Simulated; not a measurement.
Entries from a set of simulations; values are calculated unless marked as measured.

## Mo2C(OH)2 MXene monolayer in a perpendicular field

The cell holds 7 atoms: 2 H, 2 O, 2 Mo and 1 C. Its edges and angles: a = 2.926 Å, b = 2.926 Å, c = 25.444 Å, α = 90.0°, β = 90.0°, γ = 120.0°. Vacuum lies along c.

```xyz
7
Lattice="2.9262 0.0000 0.0000 -1.4631 2.5342 0.0000 0.0000 0.0000 25.4443" Properties=species:S:1:pos:R:3
H     0.0000    1.6895    9.0000
O     0.0000    1.6895    9.9792
Mo    1.4631    0.8447   11.4280
C     0.0000    0.0000   12.7221
Mo    0.0000    1.6895   14.0162
O     1.4631    0.8447   15.4650
H     1.4631    0.8447   16.4443
```

```
method                                     : plane-wave DFT, PBE-D3(BJ), built-in PAW (and 1 further level or step)
program                                    : unnamed code
settings of one run                        : cutoff 420 eV, 18×18×1 k-mesh, smearing width 0.02585 eV, 1 layers, stack Mo2C(OH)2 MXene monolayer
cost                                       : 4 runs, 1.8 min in all on 2 threads of Intel Xeon Platinum 8375C at 2.90GHz (Ice Lake), shared host (the runs of this entry)
notes                                      : This run has no spin polarisation, although Mo can carry a moment. The program’s warnings: xc potential rough in thin density. The main runs have no spin polarisation; a magnetic state could lie lower and would change these results. Spin-orbit coupling is left out, which matters for the bands of elements this heavy. The MXene’s terminations sit over the metal atoms of its far layer; the site over carbon or nitrogen, which some compounds prefer, was not run.
gap without field                          : none
work function, upper face                  : 2.15 eV
equivalent conductor thickness, atoms held : 12.8 Å
```

The induced dipole equals that of a perfect conductor 12.79 Å thick, while the outer atoms lie 7.44 Å apart. There is no gap over 0.03 eV, with or without the field.

[Logs are printed without paths, hosts, clocks, repeated set-up lines and the standing remarks that a program may print on its own settings, such as how far it seeks lower states.]

[Hosts, paths, dates, database ids (printed as entryN), source tags and the programs' standing remarks are cut or masked in the printed files.]

[Maps of the electrostatic potential energy from the program leave out the sawtooth potential of an applied field or a dipole correction, so their vacuum need not be flat; planar profiles and work functions include it.]
